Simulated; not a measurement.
# A GaAs/AlAs heterostructure: alignment and tunnelling, part 3 of 5

Is the second crystal in GaAs/AlAs a barrier for electrons, for holes, or both? The lead is GaAs zinc blende(001) and the layer set into it AlAs zinc blende(001), on a common net of side 4.052 Å (-0.3 % and +0.0 % against typed lattice constants near PBE's). Layer spacings come from each crystal relaxed along the normal on that net, and the joins take bond lengths estimated from both crystals. The first steps treat the bulk crystals alone. PBEsol has lattice constants of its own, so the true strain differs. A measured valence offset exists (0.57 eV, GaAs higher) and is compared at the end.

PBEsol DFT, plane waves, PAW files (the session's first sound run).

So far, slowest decay in the lead, at its filling level (Å⁻¹): step 6 (T(E) of the stack, stack GaAs 12 / AlAs 2, barrier …) 0.0149.

### 7. T(E) of the stack, stack GaAs 12 / AlAs 4, barrier thickness 5.6 Å

Level of this step: PBEsol DFT, plane waves, PAW files; ballistic transmission by layer matching, the first crystal as both leads.

System of this step: GaAs (12) / AlAs (4). The cell holds 16 atoms: 8 As, 6 Ga and 2 Al. Its edges and angles: a = 4.052 Å, b = 4.052 Å, c = 22.369 Å, α = 90.0°, β = 90.0°, γ = 90.0°. Regions: 0: GaAs, 12 atoms (6 As and 6 Ga); 1: AlAs, 4 atoms (2 As and 2 Al). The structure's axis is c.

A thicker layer on the same net, with the same lead.

Contents of input.yaml:

```yaml
crystal:
  lattice:
    - [4.052, 0.0, 0.0]
    - [0.0, 4.052, 0.0]
    - [0.0, 0.0, 22.3690914229]
  atoms:
    - { symbol: As, position: [0.5, 0.0, 0.0] }
    - { symbol: Ga, position: [0.5, 0.5, 0.0624198961] }
    - { symbol: As, position: [0.0, 0.5, 0.1248397921] }
    - { symbol: Ga, position: [0.0, 0.0, 0.1872596882] }
    - { symbol: As, position: [0.5, 0.0, 0.2496795843] }
    - { symbol: Ga, position: [0.5, 0.5, 0.3120994803] }
    - { symbol: As, position: [0.0, 0.5, 0.3745193764] }
    - { symbol: Ga, position: [0.0, 0.0, 0.4369392725] }
    - { symbol: As, position: [0.5, 0.0, 0.4993591685] }
    - { symbol: Ga, position: [0.5, 0.5, 0.5617790646] }
    - { symbol: As, position: [0.0, 0.5, 0.6241989607] }
    - { symbol: Ga, position: [0.0, 0.0, 0.6866188567] }
    - { symbol: As, position: [0.5, 0.0, 0.7495916538] }
    - { symbol: Al, position: [0.5, 0.5, 0.8123323142] }
    - { symbol: As, position: [0.0, 0.5, 0.8750729745] }
    - { symbol: Al, position: [0.0, 0.0, 0.9378136348] }
kpoints:
  mp_grid: { grid: [6, 6, 1] }
scf:
  occupations: { method: fermi_dirac, width: 0.02585 }
  max_iter: 120
hamiltonian:
  xc: pbesol
output:
  eigenvalues: true
  transmission:
    leads: [[5, 7]]
    kpoints: [[0.0, 0.0]]
    e_range: [-1.62, 2.08]
    de: 0.05
  write_potential: true
  write_density: true
  volumetric_format: npy
  elf: true
```

The run is started by

```
$ dft run input.yaml --threads 4 --pin off --max-ram 16384MiB --backend cpu --events-out ev --progress --plain --runs-dir out
```

Numbers of over 12 decimals in the logs are rounded to 6 here.

The log of the run:

```text
[...]
Crystal: 16 atoms, lattice volume = 367.271 Å³
Basis set: ecut = 420 eV, 7243 PW (Γ)
Bands: 123, of which v1, the nominal top of the filled ones, is band 102 counted from 1 (101 counted from 0)
Symmetry: 4 space group operations
[...]
k-points: 16 of 36
[...]
SCF iter   1: F=—  HF=-62017.959157 eV  |F-HF|=—  |Δ(HF+E_count)|=         —  Δρ=3.06e-3  dr2=6.02e-2  ethr=1.77e-3  ⟨swp⟩=5.8  Hψ=6957  notcnv=0  defer=25
[...]
SCF iter   8: F=-62017.934241 eV  HF=-62017.934241 eV  |F-HF|=1.76e-8  |Δ(HF+E_count)|=   1.59e-6  Δρ=4.89e-6  dr2=8.83e-8  ethr=4.90e-11  ⟨swp⟩=7.6  Hψ=7634  notcnv=0
SCF 1 converged in 8 iterations: F = -62017.934241 eV  dr2 = 8.83e-8
[...]
transmission: 4 of 29 steps passed
transmission: 12 of 29 steps passed
[...]
transmission: 29 of 29 steps passed
SCF converged after 8 iterations
Free energy (F): -62017.934241 eV
[...]
Internal energy: -62017.934240 eV  (E = F + TS)
E sigma→0 (E₀):  -62017.934241 eV
Entropy (-TS):   -0.000001 eV (-0.000 meV/atom)
Fermi energy:    7.784741 eV
[...]
--- Band table (eV; the first three rows and the last of 16) ---
  k-point 0: bands = [... 98 lower, 6.8112, 7.3920, 7.3921, 7.4962, 8.0723, 8.5961, 8.7981, 8.8178, ... 17 higher]
  k-point 1: bands = [... 98 lower, 6.8143, 7.0187, 7.0303, 7.2782, 8.9636, 9.1919, 9.2394, 9.2576, ... 17 higher]
  k-point 2: bands = [... 98 lower, 6.4780, 6.5859, 6.6757, 6.8777, 8.8815, 8.9876, 9.2011, 9.3361, ... 17 higher]
  k-point 15: bands = [... 98 lower, 4.9462, 4.9490, 4.9597, 4.9598, 8.7889, 8.8178, 9.2149, 9.2174, ... 17 higher]
--- Transmission ---
  basis      : 145 plane waves across, 29 finite elements along
  points     : 1, as listed
[...]
channels       : 0.000000e0 a spin
[...]
slowest decay  : 0.0146 /Å at (0.0000, 0.0000)
  junction   : crystal 0 to crystal 0, 10.47 to 30.05 Å
    transmission   : 0.000000e0 a spin
[...]
```

The job ended after 37 s (4 threads of Arm Neoverse V1, shared host; peak memory 1.4 GiB; 2.4 min of CPU time).

Numbers from this step:

```yaml
free_energy: -62017.9342 eV
fermi_energy: 7.785 eV
potential_step_in_the_lower_lead: 0.9 meV
```

One spin. Table of transmission, mean over the listed wavevectors by energy, zero at the Fermi level:

energy (eV), transmission, mean over the listed wavevectors and a bar:
```
    -1.62       2.73 ##############################
    -1.47       2.68 #############################
    -1.37       2.63 #############################
    -1.22       2.56 ############################
    -1.12       2.50 ###########################
    -0.97       2.39 ##########################
    -0.87       2.30 #########################
    -0.72       2.12 #######################
    -0.62       1.96 ######################
    -0.47       1.60 ##################
    -0.32       0.91 ##########
    -0.22       0.74 ########
    -0.07       0.00 
    -0.02       0.00 
     0.03       0.00 
     0.18       0.65 #######
     0.28       0.72 ########
     0.43       0.76 ########
     0.53       0.77 #########
     0.68       0.82 #########
     0.78       1.00 ###########
     0.93       0.77 #########
     1.08       1.47 ################
     1.18       1.73 ###################
     1.33       2.12 #######################
     1.43       2.19 ########################
     1.58       2.25 #########################
     1.63       2.25 #########################
     1.68       2.25 #########################
     1.83       2.20 ########################
     1.93       2.12 #######################
     2.08       1.76 ###################
```

Valence density in the ca plane at fractional y = 0.000, with atoms of As and Ga and Al within 0.2 Å of it. It is the smooth field of the valence electrons, not physical close to the nuclei.

Values in e/Å³, 6 rows by 16 columns, each cell a mean:
```
 0  0  0  1  7  0  0  0  0  6  3  0  0  0  0  8
 1  0  0  0  0  1  0  0  0  0  1  1  0  0  0  0
 9  0  0  0  0 12  2  0  0  0  2 12  0  0  0  0
 6  0  0  0  0  7  1  0  0  0  2  7  0  0  0  0
 0  0  0  0  1  0  0  0  0  0  1  0  0  0  0  1
 0  0  0  2 14  0  0  0  0 11  5  0  0  0  1 15
```
Columns run along c (16.0 Å, from fractional 0.00 to 0.72 of the cell), rows up along a (4.1 Å). Atoms in or near the plane, at fractional coordinates: As at (0.00, 0.50), Ga at (0.19, 0.00), As at (0.25, 0.50), Ga at (0.44, 0.00), As at (0.50, 0.50), Ga at (0.69, 0.00).

Electrostatic potential energy in the ca plane at fractional y = 0.000, with atoms of As and Ga and Al within 0.2 Å of it. With pseudopotentials it is smooth inside the atoms' cores, unlike the true potential.

Values in eV, 6 rows by 16 columns, each cell a mean:
```
 11  11   4 -14  -2  10  11  10  -7 -12   7  11  11   5  -7  -3
  7  11  10   3  -1   0  11  11   6   2  -3   7  11   9   3  -1
  0  11  11   9   0   1   9  11  11   1   7   0  11  11   9   0
  1  11  11   9  -2  -2   9  11  10   2   1   1  11  11   9  -2
  9  11   8  -3   1   5  11  11   3  -2   2   9  11   9  -2   0
 11  11   3 -15  -4  10  12  10  -8 -14   6  11  11   4  -5  -3
```
Columns run along c (16.0 Å, from fractional 0.28 to 1.00 of the cell; values clipped at the 3rd and 97th percentile), rows up along a (4.1 Å). Atoms in or near the plane, at fractional coordinates: Ga at (0.44, 0.00), As at (0.50, 0.50), Ga at (0.69, 0.00), As at (0.75, 0.50), Al at (0.94, 0.00).

ELF in the ca plane at fractional y = 0.000, with atoms of As and Ga and Al within 0.2 Å of it. It is the smooth field of the valence electrons, not physical close to the nuclei.

Ten even steps from '0' (0.01) to '9' (0.75), each cell a mean:
```
42000002331002342100001332001343100000233100
86310001233224786310000233223687420000133222
98641000123358998642000123347998753000022346
77763000012589877774100012479976775200001369
25885100002588523786200001488633687310000268
24885100001588422786200001478522587410000268
46874100002589745775100001489854786300001369
88752000123479988763000012469998764100012358
97520001233346897531000123335898641000123334
74100001332113464200001232112455310000233201
31000002331102331000001332011332000001232020
```
Columns run along c (16.0 Å, from fractional 0.00 to 0.72 of the cell), rows up along a (4.1 Å). Atoms in or near the plane, at fractional coordinates: As at (0.00, 0.50), Ga at (0.19, 0.00), As at (0.25, 0.50), Ga at (0.44, 0.00), As at (0.50, 0.50), Ga at (0.69, 0.00).

At the listed wavevectors the lead's channels close after -0.17 eV and open again at +0.08 eV (grid energies). At +0.28 eV, 0.2 eV over the upper of these grid energies, the mean transmission is 0.72, and at -0.37 eV it is 1.2. In the worse lead the potential repeats within 0.9 meV, which the program lets pass.

### 8. T(E) of the stack, stack GaAs 12 / AlAs 6, barrier thickness 8.41 Å

System of this step: GaAs (12) / AlAs (6). The cell holds 18 atoms: 9 As, 6 Ga and 3 Al. Its edges and angles: a = 4.052 Å, b = 4.052 Å, c = 25.339 Å, α = 85.4°, β = 85.4°, γ = 90.0°. Regions: 0: GaAs, 12 atoms (6 As and 6 Ga); 1: AlAs, 6 atoms (3 As and 3 Al). The structure's axis is c.

A thicker layer on the same net, with the same lead.

Contents of input.yaml:

```yaml
crystal:
  lattice:
    - [4.052, 0.0, 0.0]
    - [0.0, 4.052, 0.0]
    - [2.026, 2.026, 25.1759945568]
  atoms:
    - { symbol: As, position: [0.5, 0.0, 0.0] }
    - { symbol: Ga, position: [0.4722696881, 0.4722696881, 0.0554606238] }
    - { symbol: As, position: [-0.0554606238, 0.4445393762, 0.1109212475] }
    - { symbol: Ga, position: [-0.0831909356, -0.0831909356, 0.1663818713] }
    - { symbol: As, position: [0.3890787525, -0.1109212475, 0.221842495] }
    - { symbol: Ga, position: [0.3613484406, 0.3613484406, 0.2773031188] }
    - { symbol: As, position: [-0.1663818713, 0.3336181287, 0.3327637425] }
    - { symbol: Ga, position: [-0.1941121831, -0.1941121831, 0.3882243663] }
    - { symbol: As, position: [0.278157505, -0.221842495, 0.44368499] }
    - { symbol: Ga, position: [0.2504271931, 0.2504271931, 0.4991456138] }
    - { symbol: As, position: [-0.2773031188, 0.2226968812, 0.5546062375] }
    - { symbol: Ga, position: [-0.3050334306, -0.3050334306, 0.6100668613] }
    - { symbol: As, position: [0.1669906288, -0.3330093712, 0.6660187424] }
    - { symbol: Al, position: [0.139117816, 0.139117816, 0.7217643681] }
    - { symbol: As, position: [-0.3887549968, 0.1112450032, 0.7775099937] }
    - { symbol: Al, position: [-0.4166278096, -0.4166278096, 0.8332556193] }
    - { symbol: As, position: [0.0554993776, -0.4445006224, 0.8890012449] }
    - { symbol: Al, position: [0.0276265648, 0.0276265648, 0.9447468705] }
kpoints:
  mp_grid: { grid: [6, 6, 1] }
scf:
  occupations: { method: fermi_dirac, width: 0.02585 }
  max_iter: 120
hamiltonian:
  xc: pbesol
output:
  eigenvalues: true
  transmission:
    leads: [[5, 7]]
    kpoints: [[0.0, 0.0]]
    e_range: [-1.62, 2.08]
    de: 0.05
  write_potential: true
  write_density: true
  volumetric_format: npy
```

The log of the run:

```text
[...]
Crystal: 18 atoms, lattice volume = 413.357 Å³
Basis set: ecut = 420 eV, 8137 PW (Γ)
Bands: 134, of which v1, the nominal top of the filled ones, is band 111 counted from 1 (110 counted from 0)
Symmetry: 1 space group operations
k-points: 20 of 36 (time reversal used)
[...]
k-point 19: bands = [... 107 lower, 4.7285, 4.7471, 4.8425, 4.8533, 8.6338, 8.7674, 9.0677, 9.0882, ... 19 higher]
--- Transmission ---
  basis      : 145 plane waves across, 32 finite elements along
  points     : 1, as listed
[...]
channels       : 0.000000e0 a spin
[...]
slowest decay  : 0.0138 /Å at (0.0000, 0.0000)
  junction   : crystal 0 to crystal 0, 10.47 to 32.86 Å
    transmission   : 0.000000e0 a spin
[...]
[key lines of the parts left out:]
SCF converged after 9 iterations
Free energy (F): -67356.374196 eV
Fermi energy:    7.697152 eV
```

Elapsed: 55 s, on 4 threads; peak memory 1.7 GiB.

At the listed wavevectors the lead's channels close after -0.22 eV and open again at +0.08 eV (grid energies). At +0.28 eV, 0.2 eV over the upper of these grid energies, the mean transmission is 0.47, and at -0.42 eV it is 0.78. In the worse lead the potential repeats within 1 meV, which the program lets pass.

### 9. T(E) of the stack, stack GaAs 12 / AlAs 8, barrier thickness 11.22 Å

System of this step: GaAs (12) / AlAs (8). The cell holds 20 atoms: 10 As, 6 Ga and 4 Al. Cell: a = 4.052 Å, b = 4.052 Å, c = 27.983 Å, α = 90.0°, β = 90.0°, γ = 90.0°. Regions: 0: GaAs, 12 atoms (6 As and 6 Ga); 1: AlAs, 8 atoms (4 As and 4 Al). The structure's axis is c.

A thicker layer on the same net, with the same lead.

Contents of input.yaml:

```yaml
crystal:
  lattice:
    - [4.052, 0.0, 0.0]
    - [0.0, 4.052, 0.0]
    - [0.0, 0.0, 27.9828976907]
  atoms:
    - { symbol: As, position: [0.5, 0.0, 0.0] }
    - { symbol: Ga, position: [0.5, 0.5, 0.0498974901] }
    - { symbol: As, position: [0.0, 0.5, 0.0997949803] }
    - { symbol: Ga, position: [0.0, 0.0, 0.1496924704] }
    - { symbol: As, position: [0.5, 0.0, 0.1995899606] }
    - { symbol: Ga, position: [0.5, 0.5, 0.2494874507] }
    - { symbol: As, position: [0.0, 0.5, 0.2993849409] }
    - { symbol: Ga, position: [0.0, 0.0, 0.349282431] }
    - { symbol: As, position: [0.5, 0.0, 0.3991799212] }
    - { symbol: Ga, position: [0.5, 0.5, 0.4490774113] }
    - { symbol: As, position: [0.0, 0.5, 0.4989749014] }
    - { symbol: Ga, position: [0.0, 0.0, 0.5488723916] }
    - { symbol: As, position: [0.5, 0.0, 0.5992118622] }
    - { symbol: Al, position: [0.5, 0.5, 0.6493657663] }
    - { symbol: As, position: [0.0, 0.5, 0.6995196704] }
    - { symbol: Al, position: [0.0, 0.0, 0.7496735745] }
    - { symbol: As, position: [0.5, 0.0, 0.7998274785] }
    - { symbol: Al, position: [0.5, 0.5, 0.8499813826] }
    - { symbol: As, position: [0.0, 0.5, 0.9001352867] }
    - { symbol: Al, position: [0.0, 0.0, 0.9502891908] }
kpoints:
  mp_grid: { grid: [6, 6, 1] }
scf:
  occupations: { method: fermi_dirac, width: 0.02585 }
  max_iter: 120
hamiltonian:
  xc: pbesol
output:
  eigenvalues: true
  dos: { projected: true, e_range: [-5, 7], de: 0.05 }
  transmission:
    leads: [[5, 7]]
    kpoints: [[0.0, 0.0]]
    e_range: [-1.62, 2.08]
    de: 0.05
  write_potential: true
  write_density: true
  volumetric_format: npy
checkpoint:
  write: b8.run
  compress: false
  write_wavefunctions: false
```

The log of the run:

```text
[...]
Crystal: 20 atoms, lattice volume = 459.443 Å³
Basis set: ecut = 420 eV, 9021 PW (Γ)
Bands: 144, of which v1, the nominal top of the filled ones, is band 120 counted from 1 (119 counted from 0)
Symmetry: 4 space group operations
[...]
k-points: 16 of 36
[...]
k-point 15: bands = [... 116 lower, 4.7572, 4.7591, 4.7679, 4.7681, 8.4832, 8.5122, 9.0368, 9.0392, ... 20 higher]
--- Transmission ---
  basis      : 145 plane waves across, 35 finite elements along
  points     : 1, as listed
[...]
channels       : 0.000000e0 a spin
[...]
slowest decay  : 0.0134 /Å at (0.0000, 0.0000)
  junction   : crystal 0 to crystal 0, 10.47 to 35.66 Å
    transmission   : 0.000000e0 a spin
[...]
[key lines of the parts left out:]
SCF converged after 9 iterations
Free energy (F): -72694.812950 eV
Fermi energy:    7.620570 eV
```

Run time: 51 s. Hardware: 4 threads; peak memory 1.9 GiB; 3.4 min of CPU time.

At the listed wavevectors the lead's channels close after -0.22 eV and open again at +0.08 eV (grid energies). At +0.28 eV, 0.2 eV over the upper of these grid energies, the mean transmission is 0.30, and at -0.42 eV it is 0.48. In the worse lead the potential repeats within 1.1 meV, which the program lets pass.

### 10. Side by side

Times are for 4 threads of Arm Neoverse V1, shared host. Results by setting:

```
no.  barrier thickness (Å)  potential step in the lower lead (meV)  time  memory (GiB)
  1                   2.79                                     0.4  35 s           1.3
  2                    5.6                                     0.9  37 s           1.4
  3                   8.41                                       1  55 s           1.7
  4                  11.22                                     1.1  51 s           1.9
```

The runs together. Table of transmission, mean over the listed wavevectors by energy, zero at the Fermi level:

```
energy (eV)   2.79    5.6   8.41  11.22
     -1.620   2.83   2.73   2.77   2.77
     -1.420   2.83   2.66   2.70   2.72
     -1.220   2.82   2.56   2.51   2.62
     -1.020   2.80   2.43   2.17   2.13
     -0.820   2.77   2.25   1.72   1.32
     -0.620   2.70   1.96   1.23  0.752
     -0.420   2.46   1.42  0.782  0.476
     -0.220  0.922  0.737  0.475  0.278
     -0.020      0      0      0      0
      0.180  0.882  0.653  0.412  0.254
      0.380  0.924  0.745  0.491  0.330
      0.580  0.931  0.786  0.481  0.418
      0.630  0.931  0.799  0.434  0.552
      0.780  0.916  0.997  0.741  0.314
      0.980   1.17   1.05   1.34  1.000
      1.180   1.80   1.73   1.60   1.36
      1.380   2.37   2.16   1.96   1.69
      1.580   2.45   2.25   2.24   2.12
      1.630   2.46   2.25   2.27   2.18
      1.680   2.46   2.25   2.28   2.22
      1.730   2.47   2.24   2.27   2.24
      1.780   2.46   2.23   2.24   2.24
      1.980   2.37   2.05   1.87   1.94
```

### 11. Aligning the bands

This step: Band offsets by the line-up of averaged potentials, PBEsol DFT, plane waves, PAW files.

The middles of both crystals in the thickest stack are taken as bulk-like. The averaged potential there ties each bulk run's band edges to one scale.

Contents of align.yaml:

```yaml
offset:
  left: { bulk: { run: GaAs.run }, window: [4.893, 10.478], period: 2.7926 }
  right: { bulk: { run: AlAs.run }, window: [19.804, 23.543], period: 2.8069 }
  interface: { run: b8.run, axis: 3 }
```

The run is started by

```
$ dft align-bands align.yaml -- --threads 4 --pin off
```

The log of the run:

```text
valence offset -0.499 eV, conduction offset +0.496 eV (right less left)
  left: levels by pbesol on the potential of pbesol; from 4.89 to 10.48 Å its average varies by 0.0018 eV and climbs by +0.0014; the bulk's density to 0.00 %
  right: levels by pbesol on the potential of pbesol; from 19.80 to 23.54 Å its average varies by 0.0042 eV and climbs by -0.0033; the bulk's density to 0.00 %
  line-up +0.1648 eV
```

Run time: 0.09 s. Hardware: 4 threads.

This step gave:

| Property | Result |
| --- | --- |
| valence-band offset | -0.4989 eV |
| conduction-band offset | 0.4957 eV |
| line-up of the mean potentials | 0.1648 eV |
| climb of the potential across the left window | 0.001447 eV |
| climb of the potential across the right window | -0.003334 eV |

The valence offset is -0.50 eV. Inside the windows the averaged potential varies by 0.0042 eV at most, within the program's limit of 0.03 eV. By hand: the valence edge lies +1.836 eV from the mean potential in the first crystal and +1.173 eV in the second, and the means differ by +0.165 eV across the join, so the offset is (+1.173) − (+1.836) + (+0.165) = -0.499 eV.

### 12. The alignment as a diagram

This step: Band alignment, PBEsol DFT, plane waves, PAW files.

No new run: the edges on one scale.

Band alignment, in eV, zero at the valence edge of the left side:

```
               conduction bottom  valence top
GaAs (PBEsol)               0.24         0.00
AlAs (PBEsol)               0.73        -0.50
```

(Continued in part 4 of 5.)

[Logs are printed without paths, hosts, clocks, repeated set-up lines and the standing remarks that a program may print on its own settings, such as how far it seeks lower states.]

[Hosts, paths, dates, database ids (printed as entryN), source tags and the programs' standing remarks are cut or masked in the printed files.]
